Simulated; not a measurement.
Computed results, one entry a study. Some values are withheld and marked by numbers in brackets.

```xyz
5
Lattice="3.992 0.000 0.000 0.000 3.992 0.000 0.000 0.000 3.992" Properties=species:S:1:pos:R:3 pbc="T T T" subject="KMgF3 (model cell, started as cubic perovskite with Mg in the octahedra): phonons and vibrational spectra" method="DFT PBEsol, scalar-relativistic, plane waves, PAW; PAW set soft_1" program="unnamed code" settings_of_one_run="cutoff 420 eV, 8×8×8 k-mesh, 4×4×4 q-mesh, fixed occupations, PAW set soft 1" cost="2 runs, 9.3 min in all on 4 threads of Arm Neoverse V2, shared host (the runs of this entry)" notes="The PAW files were made for PBE and serve the other functionals too. The starting cell was built on a prototype and not taken from a measurement, so the phase need not exist. These are harmonic frequencies at zero temperature: anharmonic shifts, linewidths and thermal expansion are left out." space_group_within_0p01_a="Pm-3m" volume_per_atom="12.7 Å³" gap_on_the_k_mesh="7.11 eV" highest_optical_mode_at_the_zone_centre_no_lo_to_term="[1]" top_of_the_zone_centre_spectrum_with_the_field="552 cm⁻¹" lowest_optical_zone_centre_mode="142 cm⁻¹" mean_high_frequency_dielectric_constant="2.12" mean_static_dielectric_constant="7.08" largest_born_charge_third_of_the_trace="2.00 e" lowest_mode_on_the_q_mesh_acoustic_modes_at_gamma_apart="73.5 cm⁻¹" highest_frequency_on_the_path_or_at_a_solved_wavevector="552 cm⁻¹" zero_point_energy_per_atom="47.1 meV" heat_capacity_at_300_k="21.7 J/(mol atoms K)" vibrational_entropy_at_300_k="25.3 J/(mol atoms K)" debye_temperature_second_moment="528 K" imaginary_modes_on_the_4x4x4_q_mesh="none"
K     0.000    0.000    0.000
Mg    1.996    1.996    1.996
F     1.996    1.996    0.000
F     1.996    0.000    1.996
F     0.000    1.996    1.996
```

Q: Give the missing entries.

[1] highest optical mode at the zone centre (no LO-TO term) (KMgF3 (model cell, started as cubic perovskite with Mg in the octahedra)): 461 cm⁻¹. Without the field, the optical modes at Γ span 142 to 461 cm⁻¹.

[Logs are printed without paths, hosts, clocks, repeated set-up lines and the standing remarks that a program may print on its own settings, such as how far it seeks lower states.]

[Hosts, paths, dates, database ids (printed as entryN), source tags and the programs' standing remarks are cut or masked in the printed files.]
